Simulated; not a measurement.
# Simulated STM of Co monolayer on Cr(100), started ferromagnetic, part 3 of 5

Wanted: filled- and empty-state images of Co monolayer on Cr(100), started ferromagnetic.

Plane-wave DFT, PBE, built-in PAW (the session's first sound run).

So far, work function, upper face (eV): step 2 (relaxing the slab) 4.43.

## Step 3: Band densities for the images (continued)

Level of this step: plane-wave DFT, PBE, built-in PAW; Tersoff-Hamann images.

Projected DOS per atom over height of the atomic layer and energy from the Fermi level. Layers: Cr2 Cr2 Cr2 Cr2 Cr2 Co2 from below.

Ten even steps from '_' (0.11 states/eV) to '@' (3.61 states/eV), each cell a mean:
```
==++--++--__
**##%%##++..
++##@@@@**--
==::--==##--
--::::::++++
::....__----
..__..__::::
::::..::::==
++::::--::##
##--==--::##
--====--::##
++++++----%%
==========%%
==++==++==##
--==--::==++
::--::::----
::----------
..::------::
__..::::--..
__....::::..
____________
____________
```
Columns: height of the atomic layer (Å) from 8.5 to 15.5 (not evenly spaced); rows upwards: energy from the Fermi level (eV) from -4.97 to 1.75.

Site moment by atom:

```tsv
atom	site moment (μB)
Cr1	2.58
Cr2	2.58
Cr3	-1.53
Cr4	-1.53
Cr5	1.08
Cr6	1.08
Cr7	-1.07
Cr8	-1.07
Cr9	0.85
Cr10	0.85
Co11	0.82
Co12	0.82
```

Spin density in the ca plane at fractional y = 0.000, with atoms of Cr and Co within 0.2 Å of it.

Values in e/Å³, 6 rows by 16 columns, each cell a mean:
```
 0.0  0.0 -0.2 -0.7  0.0 -0.2 -0.4  0.0  0.4  0.2  0.0  0.0  0.0  0.0  0.0  0.0
 0.0  0.2  0.1 -0.1  0.1  0.0  0.0  0.1  0.0  0.0  0.0  0.0  0.0  0.0  0.0  0.0
 0.1  1.6  0.7  0.0  0.8  0.2  0.0  0.7  0.1  0.0  0.0  0.0  0.0  0.0  0.0  0.0
 0.1  1.1  0.5  0.0  0.5  0.2  0.0  0.5  0.1  0.0  0.0  0.0  0.0  0.0  0.0  0.0
 0.0  0.1  0.0 -0.1  0.0  0.0 -0.1  0.0  0.0  0.0  0.0  0.0  0.0  0.0  0.0  0.0
 0.0  0.0 -0.3 -1.1  0.0 -0.3 -0.7  0.0  0.9  0.4  0.0  0.0  0.0  0.0  0.0  0.0
```
Columns run along c (16.0 Å, from fractional 0.29 to 0.95 of the cell), rows up along a (4.1 Å). Atoms in or near the plane, at fractional coordinates: Cr at (0.35, 0.50), Cr at (0.41, 0.00), Cr at (0.47, 0.50), Cr at (0.53, 0.00), Cr at (0.59, 0.50), Co at (0.64, 0.00).

Band density in the ca plane at fractional y = 0.000, with atoms of Cr and Co within 0.2 Å of it.

Ten steps, logarithmic in the rise over the least value, from '0' (0.00 × 1e-1 Å⁻³) to '9' (7.94 × 1e-1 Å⁻³), each cell a mean:
```
00111113443111234431014786310000000000000000
00111111221111112211001333210000000000000000
01112211011111100111111111100000000000000000
01123420001233210013443111000000000000000000
11246642001355310025774210000000000000000000
11357752001366410015874210000000000000000000
01235531001244310024664211000000000000000000
01112210001122100112222111100000000000000000
00111111111111101111101122100000000000000000
00111112332111123321002564210000000000000000
00111123553111245531014997310000000000000000
```
Columns run along c (16.0 Å, from fractional 0.29 to 0.95 of the cell), rows up along a (4.1 Å). Atoms in or near the plane, at fractional coordinates: Cr at (0.35, 0.50), Cr at (0.41, 0.00), Cr at (0.47, 0.50), Cr at (0.53, 0.00), Cr at (0.59, 0.50), Co at (0.64, 0.00).

Band density in the ca plane at fractional y = 0.000, with atoms of Cr and Co within 0.2 Å of it.

Ten steps, logarithmic in the rise over the least value, from '0' (0.0 Å⁻³) to '9' (4.5 Å⁻³), each cell a mean:
```
00001113553101145531004786310000000000000000
00011112332111123321002343210000000000000000
00012211111111111111111111100000000000000000
00124421001233211112332111000000000000000000
00146641001355310014553110000000000000000000
00146741001355310014663110000000000000000000
00135531001244310013442110000000000000000000
00123321001122111111221111100000000000000000
00011111211111122211001222100000000000000000
00011113443101134431003565210000000000000000
00001113663001146630014897310000000000000000
```
Columns run along c (16.0 Å, from fractional 0.29 to 0.95 of the cell), rows up along a (4.1 Å). Atoms in or near the plane, at fractional coordinates: Cr at (0.35, 0.50), Cr at (0.41, 0.00), Cr at (0.47, 0.50), Cr at (0.53, 0.00), Cr at (0.59, 0.50), Co at (0.64, 0.00).

By hand: a state at energy E under a flat barrier decays with κ = 0.512 √(barrier in eV) Å⁻¹. For the window at +0.3 V the mean barrier is 4.39 − (+0.15) = 4.24 eV, so κ = 1.06 Å⁻¹ for states at the zone centre; the fit gives 1.04 Å⁻¹. The two agree.

Over the biases and setpoints the corrugation runs from 0.0078 to 0.18 Å.

## Step 4: Another functional: hamiltonian.xc = "r2scan"

This step: plane-wave DFT, r2SCAN, built-in PAW; Tersoff-Hamann images, but for the change named below.

The geometry is kept and the functional is r2SCAN; other changes against the main runs: but for the change named below files and cutoff 420 → 500.

Contents of input.yaml:

```yaml
crystal:
  lattice:
    - [4.0729350596, 0.0, 0.0]
    - [0.0, 4.0729350596, 0.0]
    - [0.0, 0.0, 24.1191942446]
  atoms:
    - { symbol: Cr, position: [0.0, 0.5, 0.3524164163], spin: 2.0 }
    - { symbol: Cr, position: [0.5, 0.0, 0.3524164163], spin: 2.0 }
    - { symbol: Cr, position: [0.0, 0.0, 0.4121199033], spin: -2.0 }
    - { symbol: Cr, position: [0.5, 0.5, 0.4121199033], spin: -2.0 }
    - { symbol: Cr, position: [0.0, 0.5, 0.4727998996], spin: 2.0 }
    - { symbol: Cr, position: [0.5, 0.0, 0.4727998996], spin: 2.0 }
    - { symbol: Cr, position: [0.0, 0.0, 0.5309357492], spin: -2.0 }
    - { symbol: Cr, position: [0.5, 0.5, 0.5309357492], spin: -2.0 }
    - { symbol: Cr, position: [0.0, 0.5, 0.591476901], spin: 2.0 }
    - { symbol: Cr, position: [0.5, 0.0, 0.591476901], spin: 2.0 }
    - { symbol: Co, position: [0.0, 0.0, 0.6420487213], spin: 3.0 }
    - { symbol: Co, position: [0.5, 0.5, 0.6420487213], spin: 3.0 }
magnetization:
  spin_polarized: true
kpoints:
  mp_grid: { grid: [16, 16, 1] }
hamiltonian:
  xc: r2scan
scf:
  occupations: { method: fermi_dirac, width: 0.05 }
  convergence: { dr2_threshold: 1.0e-09 }
  n_extra_bands: 25
efield:
  axis: 3
  dipole_correction: true
  ramp_position: 0.97
  ramp_width: 0.06
output:
  band_densities: [{ e_range: [-1.0, 0] }, { e_range: [0, 1.0] }]
  write_potential: true
  write_density: true
  volumetric_format: npy
```

Run with:

```sh
$ dft run input.yaml --threads 4 --pin off --max-ram 12288MiB --backend cpu --events-out ev --progress --plain --runs-dir out
```

Numbers of over 12 decimals in the logs are rounded to 6 here.

What it wrote:

```text
[...]
Crystal: 12 atoms, lattice volume = 400.108 Å³
Basis set: ecut = 500 eV, 10255 PW (Γ), exchange–correlation on 120×120×720 points (64 copies of the dense FFT grid, shifted against one another)
Bands: 112, of which v1, the nominal top of the filled ones, is band 87 counted from 1 (86 counted from 0)
Symmetry: 16 space group operations
k-points: 45 of 256
[...]
Starting moments: Σ|m| = 26 μB on 12 of 12 sites
[...]
SCF iter   1: F=—  HF=-44096.280756 eV  |F-HF|=—  |Δ(HF+E_count)|=         —  Δρ=6.23e-2 (↑5.87e-2 ↓6.23e-2)  dr2=7.80e1  dr2_τ=2.20e-1  dr2_m=9.62e-1  M=8.948 μB ∫|m|=21.281 μB  β_m=1.00  ethr=3.10e-3  p=0.000 e·Å  D=5.11e-9 V/Å  ΔV_dip=-0.00 eV  dr2_dipole=8.22e0  V_vac-E_F(+/−)=6.70/6.70 eV  ⟨swp⟩=8.3  Hψ=47437  notcnv=0  defer=5
[...]
SCF iter  25: F=-44083.333699 eV  HF=-44083.333699 eV  |F-HF|=4.73e-10  |Δ(HF+E_count)|=   1.68e-9  Δρ=3.33e-7 (↑1.63e-7 ↓3.33e-7)  dr2=6.44e-10  dr2_τ=6.76e-12  dr2_m=1.32e-10  M=7.448 μB ∫|m|=27.772 μB  ethr=1.00e-12  p=-0.061 e·Å  D=-2.78e-2 V/Å  ΔV_dip=0.67 eV  dr2_dipole=9.03e-11  V_vac-E_F(+/−)=4.38/3.71 eV  ⟨swp⟩=10.6  Hψ=40648  notcnv=0
SCF 1 converged in 25 iterations: F = -44083.333699 eV  dr2 = 6.44e-10
[...]
Symmetry: 8 space group operations
[...]
SCF iter   4: F=—  HF=-44083.359326 eV  |F-HF|=—  |Δ(HF+E_count)|=   1.57e-1  Δρ=5.41e-3 (↑5.41e-3 ↓2.62e-3)  dr2=1.52e0  dr2_τ=1.26e-3  dr2_m=1.33e-2  M=7.393 μB ∫|m|=27.740 μB  ethr=8.37e-7  p=-0.057 e·Å  D=-2.57e-2 V/Å  ΔV_dip=0.62 eV  dr2_dipole=5.98e-1  V_vac-E_F(+/−)=4.41/3.79 eV  ⟨swp⟩=1.3  Hψ=37158  notcnv=0
[...]
this state was not tested for a lower state beside it, because the mixer in use, unlike msr1, does not test its closes by its own steps (another_mixer; see scf.mixing.algorithm and scf.lower_state_search)
SCF converged after 25 iterations
Magnetization: 7.4479 μB (90.7239 up, 83.2761 down)
Absolute magnetization: 27.7690 μB (∫|ρ↑−ρ↓|, with the PAW one-centre terms)
[...]
Per-site moments (μB) at R_I (Å): [(3.099386, 1.028838), (3.099386, 1.028838), (-2.410700, 1.028838), (-2.410700, 1.028838), (2.113567, 1.019913), (2.113567, 1.019913), (-2.143941, 1.019913), (-2.143941, 1.019913), (1.596269, 0.979198), (1.596269, 0.979198), (1.139894, 0.979198), (1.139894, 0.979198)]
Free energy (F): -44083.333699 eV
[...]
Internal energy: -44083.273169 eV  (E = F + TS)
E sigma→0 (E₀):  -44083.303434 eV
Entropy (-TS):   -0.060529 eV (-5.044 meV/atom)
Fermi energy:    4.082717 eV
Dipole field:    D = -0.027789 V/Å  (p = -0.061446 e·Å, saw-weighted, corrected)
Work function:   Φ+ = 4.3837 eV   Φ− = 3.7134 eV
[...]
--- Band table (eV; the first three rows and the last of 90) ---
  k-point 0 ↑: bands = [... 83 lower, 3.0485, 3.3289, 3.3289, 3.3306, 3.3306, 3.4508, 4.3152, 4.5311, ... 21 higher]
  k-point 1 ↑: bands = [... 83 lower, 3.0719, 3.2582, 3.2655, 3.3577, 3.3639, 3.4497, 4.3011, 4.4543, ... 21 higher]
  k-point 2 ↑: bands = [... 83 lower, 3.0600, 3.0933, 3.2538, 3.3408, 3.4306, 3.5139, 4.1405, 4.2366, ... 21 higher]
  k-point 44 ↓: bands = [... 83 lower, 4.2569, 4.7843, 4.7843, 5.1843, 5.1843, 5.3926, 5.3926, 5.4885, ... 21 higher]
--- Band densities, each state counted as filled ---
  window                                       electrons  max residual (eV)  cut levels
  e_range: [-1, 0]                   5.808594 + 5.062500             3.2e-6           0
  e_range: [0, 1]                    5.410156 + 1.804688             5.0e-4           0
```

Elapsed: 27 min, on 4 threads of Arm Neoverse V1, shared host; peak memory 10 GiB; 1.7 h of CPU time.

Numbers from this step:

| Property | Result |
| --- | --- |
| energy at zero smearing | -44083.3034 eV |
| total moment | 7.448 μB |
| work function, upper face | 4.384 eV |
| work function, lower face | 3.713 eV |
| dipole along the normal | -0.06145 e·Å |
| decay constant at -1 V | 1.287 Å⁻¹ |
| decay constant at +1 V | 0.9932 Å⁻¹ |
| step between the vacuum levels | 0.6703 eV |

Tip height over the top atom over a1 and a2. Constant current at the density 2.469e-04 e/Å^3, sample bias -1 V.

Values in Å, 12 rows by 16 columns, each cell a mean:
```
2.997 2.998 3.000 3.002 3.001 2.998 2.995 2.991 2.991 2.993 2.996 3.000 3.002 3.001 2.999 2.997
2.999 3.001 3.002 3.004 3.004 3.002 2.998 2.996 2.995 2.997 3.000 3.003 3.004 3.003 3.002 3.000
3.001 3.002 3.004 3.006 3.006 3.005 3.002 3.000 3.000 3.001 3.004 3.006 3.006 3.005 3.003 3.001
2.998 3.000 3.003 3.005 3.006 3.005 3.003 3.001 3.001 3.002 3.004 3.005 3.006 3.004 3.001 2.999
2.993 2.995 2.998 3.001 3.003 3.002 3.001 2.999 2.998 3.000 3.001 3.003 3.003 3.000 2.997 2.994
2.990 2.992 2.996 2.999 3.001 3.000 2.999 2.996 2.996 2.997 2.999 3.001 3.000 2.997 2.994 2.991
2.991 2.993 2.996 3.000 3.002 3.001 2.999 2.997 2.997 2.998 3.000 3.002 3.001 2.998 2.995 2.991
2.995 2.997 3.000 3.003 3.004 3.003 3.002 3.000 2.999 3.001 3.002 3.004 3.004 3.002 2.998 2.996
3.000 3.001 3.004 3.006 3.006 3.005 3.003 3.001 3.001 3.002 3.004 3.006 3.006 3.005 3.002 3.000
3.001 3.002 3.004 3.005 3.006 3.004 3.001 2.999 2.998 3.000 3.003 3.005 3.006 3.005 3.003 3.001
2.998 3.000 3.001 3.003 3.003 3.000 2.997 2.994 2.993 2.995 2.998 3.001 3.003 3.002 3.001 2.999
2.996 2.997 2.999 3.001 3.000 2.997 2.994 2.991 2.990 2.992 2.996 2.999 3.001 3.000 2.999 2.996
```
Columns: a1 from 0 to 0.967; rows upwards: a2 from 0 to 0.967.

Tip height over the top atom over a1 and a2. Constant current at the density 3.097e-04 e/Å^3, sample bias -1 V, tip polarisation 0.4 along the up spin.

Values in Å, 12 rows by 16 columns, each cell a mean:
```
3.015 3.014 3.011 3.006 2.999 2.991 2.984 2.979 2.978 2.981 2.987 2.995 3.002 3.008 3.012 3.014
3.011 3.010 3.009 3.005 3.000 2.995 2.990 2.986 2.986 2.988 2.992 2.998 3.003 3.007 3.009 3.011
3.003 3.003 3.004 3.003 3.002 3.001 2.999 2.997 2.997 2.998 3.000 3.002 3.003 3.003 3.003 3.003
2.993 2.994 2.997 3.000 3.003 3.005 3.006 3.006 3.006 3.006 3.006 3.004 3.002 2.999 2.995 2.993
2.982 2.984 2.990 2.996 3.003 3.008 3.011 3.013 3.013 3.012 3.009 3.006 3.000 2.993 2.987 2.983
2.976 2.979 2.986 2.994 3.002 3.008 3.013 3.015 3.016 3.014 3.011 3.006 2.998 2.990 2.983 2.978
2.978 2.981 2.987 2.995 3.002 3.008 3.012 3.014 3.015 3.014 3.011 3.006 2.999 2.991 2.984 2.979
2.986 2.988 2.992 2.998 3.003 3.007 3.009 3.011 3.011 3.010 3.009 3.005 3.000 2.995 2.990 2.986
2.997 2.998 3.000 3.002 3.003 3.003 3.003 3.003 3.003 3.003 3.004 3.003 3.002 3.001 2.999 2.997
3.006 3.006 3.006 3.004 3.002 2.999 2.995 2.993 2.993 2.994 2.997 3.000 3.003 3.005 3.006 3.006
3.013 3.012 3.009 3.006 3.000 2.993 2.987 2.983 2.982 2.984 2.990 2.996 3.003 3.008 3.011 3.013
3.016 3.014 3.011 3.006 2.998 2.990 2.983 2.978 2.976 2.979 2.986 2.994 3.002 3.008 3.013 3.015
```
Columns: a1 from 0 to 0.967; rows upwards: a2 from 0 to 0.967.

Tip height over the top atom over a1 and a2. Constant current at the density 3.517e-04 e/Å^3, sample bias +1 V.

Values in Å, 12 rows by 16 columns, each cell a mean:
```
3.037 3.033 3.025 3.012 2.996 2.979 2.963 2.952 2.950 2.957 2.970 2.987 3.004 3.018 3.029 3.035
3.026 3.024 3.018 3.010 2.999 2.987 2.976 2.969 2.967 2.972 2.981 2.993 3.004 3.014 3.021 3.025
3.006 3.006 3.006 3.005 3.003 2.999 2.996 2.994 2.993 2.995 2.998 3.001 3.004 3.006 3.006 3.006
2.983 2.986 2.991 2.998 3.004 3.009 3.013 3.014 3.015 3.014 3.011 3.007 3.002 2.995 2.989 2.984
2.959 2.964 2.976 2.990 3.004 3.016 3.025 3.030 3.032 3.029 3.022 3.011 2.998 2.983 2.970 2.961
2.946 2.953 2.968 2.986 3.004 3.019 3.031 3.037 3.039 3.035 3.026 3.013 2.996 2.977 2.960 2.949
2.950 2.957 2.970 2.987 3.004 3.018 3.029 3.035 3.037 3.033 3.025 3.012 2.996 2.979 2.963 2.952
2.967 2.972 2.981 2.993 3.004 3.014 3.021 3.025 3.026 3.024 3.018 3.010 2.999 2.987 2.976 2.969
2.993 2.995 2.998 3.001 3.004 3.006 3.006 3.006 3.006 3.006 3.006 3.005 3.003 2.999 2.996 2.994
3.015 3.014 3.011 3.007 3.002 2.995 2.989 2.984 2.983 2.986 2.991 2.998 3.004 3.009 3.013 3.014
3.032 3.029 3.022 3.011 2.998 2.983 2.970 2.961 2.959 2.964 2.976 2.990 3.004 3.016 3.025 3.030
3.039 3.035 3.026 3.013 2.996 2.977 2.960 2.949 2.946 2.953 2.968 2.986 3.004 3.019 3.031 3.037
```
Columns: a1 from 0 to 0.967; rows upwards: a2 from 0 to 0.967.

Tip height over the top atom over a1 and a2. Constant current at the density 2.655e-04 e/Å^3, sample bias +1 V, tip polarisation 0.4 along the up spin.

Ten even steps from '0' (2.92 Å) to '9' (3.05 Å), each cell a mean:
```
999988765432100000123456788999
999988765432211011223456788999
888887765543322222334556778888
777777666554433333445566677777
666666666655555555555666666666
555555666666666666666666655555
344445566677777777777666554444
222334556777888888877765543322
111233456778899999887765433211
000123456788999999988765432100
000123456788999999988765432100
000123456788999999988765432100
011223456788999999988765432211
222334556778888888887765543322
333445566677777777777666554433
555555666666666666666666655555
666666666655555555555666666666
777777666554444344445566677777
888877765543322222334556777888
999887765433211111233456778899
999988765432100000123456788999
999988765432100000123456788999
```
Columns: a1 from 0 to 0.967; rows upwards: a2 from 0 to 0.967.

Site moment by atom:

```tsv
atom	site moment (μB)
Cr1	3.10
Cr2	3.10
Cr3	-2.41
Cr4	-2.41
Cr5	2.11
Cr6	2.11
Cr7	-2.14
Cr8	-2.14
Cr9	1.60
Cr10	1.60
Co11	1.14
Co12	1.14
```

The work function comes to 4.38 eV, -0.01 eV from the first level.

(Part 3 of 5 ends here.)

[Logs are printed without paths, hosts, clocks, repeated set-up lines and the standing remarks that a program may print on its own settings, such as how far it seeks lower states.]

[Hosts, paths, dates, database ids (printed as entryN), source tags and the programs' standing remarks are cut or masked in the printed files.]
